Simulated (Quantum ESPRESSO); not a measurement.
Records of electronic-structure calculations.

**PtSe2 (Fm-3m): zone-centre phonons**

The structure is cubic, space group Fm-3m (No. 225). The conventional cell has a = 6.153 Å, b = 6.153 Å, c = 6.153 Å, α = 90.00°, β = 90.00°, γ = 90.00°. Pt has 8 Se at 2.66 Å nearest. Se has 4 Pt at 2.66 Å nearest. Farther neighbours and most contacts between anions are not listed.

```
CELL_PARAMETERS angstrom
-3.07625 0.00000 3.07625
0.00000 3.07625 3.07625
-3.07625 3.07625 0.00000
ATOMIC_POSITIONS crystal
Pt 0.00000 0.00000 0.00000
Se 0.75000 0.75000 0.75000
Se 0.25000 0.25000 0.25000
```

- method: DFT LDA, scalar-relativistic, plane waves, GBRV ultrasoft pseudopotentials
- program: Quantum ESPRESSO 7.5
- settings of one run: cutoff 40 Ry, 8×8×8 k-mesh, Marzari-Vanderbilt occupations, smearing width 0.02 Ry, response threshold 1.00e-18, q point (0, 0, 0)
- notes: The structure was built from a prototype and need not be the compound’s stable phase. These are harmonic frequencies at zero temperature: anharmonic shifts and linewidths and thermal expansion are left out. Spin-orbit coupling is left out, which can matter for the heavy elements here. In a metal the frequencies hang on the k mesh and the smearing, most of all near Kohn anomalies.
- space group after relaxation: Fm-3m
- volume per atom: 19.4 Å³
- highest optical zone-centre mode (no LO-TO term): 82.6 cm⁻¹
- lowest optical zone-centre mode: -47.9 cm⁻¹
- imaginary optical modes at the zone centre (no q mesh in this session): yes

At the LDA level the optical modes of PtSe2 (Fm-3m) at the zone centre run from 48i to 83 cm⁻¹, so the structure is a saddle point, with 3 modes beyond 10i cm⁻¹ there. Of the 6 optical modes, 3 are infrared active alone and 3 are Raman active alone; inversion symmetry keeps the two sets apart.

Wall times in the study that this comes from, which may hold more runs than are used here (LDA, PtSe2, 3 atoms, cutoff 40 Ry), on shared hosts:

| program | run | k-mesh | hardware | runs | wall time |
| --- | --- | --- | --- | --- | --- |
| Quantum ESPRESSO's pw.x | SCF | 6×6×6 | 4 MPI ranks of Arm Neoverse V2 | 1 | 3.6 s |
| Quantum ESPRESSO's pw.x | cell relaxation | 8×8×8 | 4 MPI ranks of Arm Neoverse V2 | 1 | 30 s |
| Quantum ESPRESSO's pw.x | SCF | 8×8×8 | 4 MPI ranks of Arm Neoverse V2 | 1 | 7.8 s |
| Quantum ESPRESSO's ph.x | phonons by linear response | 8×8×8 | 4 MPI ranks of Arm Neoverse V2 | 1 | 3.1 min |
| Quantum ESPRESSO's dynmat.x | zone-centre modes, IR and Raman | 8×8×8 | 1 thread of Arm Neoverse V2 | 2 | 0.47 s each |
| Quantum ESPRESSO's dynmat.x | zone-centre modes, IR and Raman (altered settings) | 8×8×8 | 1 thread of Arm Neoverse V2 | 1 | 0.47 s |

Each time is that of one step. Some steps read the files of earlier runs, which need not all be listed here.

[Host names and launcher messages were left out of these logs when they were recorded.]

[Logs are printed without paths, hosts, clocks, repeated set-up lines and the standing remarks that a program may print on its own settings, such as how far it seeks lower states.]

[Hosts, paths, dates, database ids (printed as entryN), source tags and the programs' standing remarks are cut or masked in the printed files.]
